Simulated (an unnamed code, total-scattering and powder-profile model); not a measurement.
**One structure, several PDFs: BeCd**

Space group Pm-3m (no. 221), a = 3.0611 Å.

```csv
site,atom,x,y,z
1b,Cd,1/2,1/2,1/2
1a,Be,0,0,0
```

A made-up structure: cell and coordinates come from a PBEsol relaxation of a made-up starting structure.

G(r) = 4πr[ρ(r) − ρ₀] is calculated in real space: each pair gives a Gaussian of variance (Ui + Uj)(1 − δ₂/r² + Qbroad²r²) and weight bi bj/⟨b⟩², damped by exp(−(Qdamp r)²/2) and cut at Qmax. Base settings: X-ray weights (bi = Z), Uiso Cd 0.0105, Be 0.0181 Å², Qmax 27 Å⁻¹, Qdamp 0.045 Å⁻¹, Qbroad 0 Å⁻¹, δ₂ 0 Å², r up to 8.0 Å.

Maxima of clear prominence from the shortest distance on (24 at most), r in Å (G in Å⁻²): 3.06 (6.6), 4.33 (9.1), 5.26 (3.9), 6.12 (-0.7), 6.83 (11.5), 7.50 (8.1).

Change: Qmax to 35.

Maxima: 3.06 (6.6), 4.33 (9.1), 5.26 (3.9), 6.12 (-0.7), 6.83 (11.5), 7.50 (8.1). Against the base, the maximum nearest 3.06 Å goes from 6.6 to 6.6 Å⁻² (shells may merge or split there), the r.m.s. of G beyond 5.6 Å goes from 4.74 to 4.74 and the largest change of G is -0.0 Å⁻², at 6.3 Å. Qmax sets the resolution: a lower cut widens all peaks alike and adds ripples of period 2π/Qmax.

Change: Qmax to 16.

Maxima: 3.05 (6.5), 4.33 (9.0), 5.25 (3.8), 6.13 (-0.9), 6.83 (11.0), 7.49 (7.8). Against the base, the maximum nearest 3.06 Å goes from 6.6 to 6.5 Å⁻² (shells may merge or split there), the r.m.s. of G beyond 5.6 Å goes from 4.74 to 4.74, the largest change of G is +0.6 Å⁻², at 7.0 Å and the ripple well below the shortest distance goes from 0.00 to 0.05. Qmax sets the resolution: a lower cut widens all peaks alike and adds ripples of period 2π/Qmax.

Change: Qdamp to 0.12.

Maxima: 3.05 (6.2), 4.33 (8.1), 5.26 (3.3), 6.12 (-0.6), 6.83 (8.6), 7.50 (5.7). Against the base, the maximum nearest 3.06 Å goes from 6.6 to 6.2 Å⁻² (shells may merge or split there), the r.m.s. of G beyond 5.6 Å goes from 4.74 to 3.53 and the largest change of G is -2.8 Å⁻², at 6.8 Å. Qdamp scales G by exp(−(Qdamp r)²/2), so it lowers the near peaks least.

**Question.** One more setting was changed from the base, and the maxima became 2.65 (0.7), 3.06 (9.4), 4.33 (10.7), 5.27 (4.3), 6.12 (-0.5), 6.83 (12.2), 7.50 (8.6). Which, and how?

Against the base, the maximum nearest 3.06 Å goes from 6.6 to 9.4 Å⁻² (shells may merge or split there), the r.m.s. of G beyond 5.6 Å goes from 4.74 to 4.95 and the largest change of G is +2.5 Å⁻², at 3.1 Å. The change: δ₂ to 4. δ₂ narrows mostly the nearest peaks, as correlated motion does.

Measured cost of a run of the study that this comes from (unnamed code, cell relaxation, PBEsol, BeCd, 2 atoms, k-mesh 8×8×8, cutoff 420 eV): 2.1 s on 4 threads of Intel Xeon Platinum 8488C (Sapphire Rapids), shared host.

[Logs are printed without paths, hosts, clocks, repeated set-up lines and the standing remarks that a program may print on its own settings, such as how far it seeks lower states.]

[A formula made up here can match a known compound.]
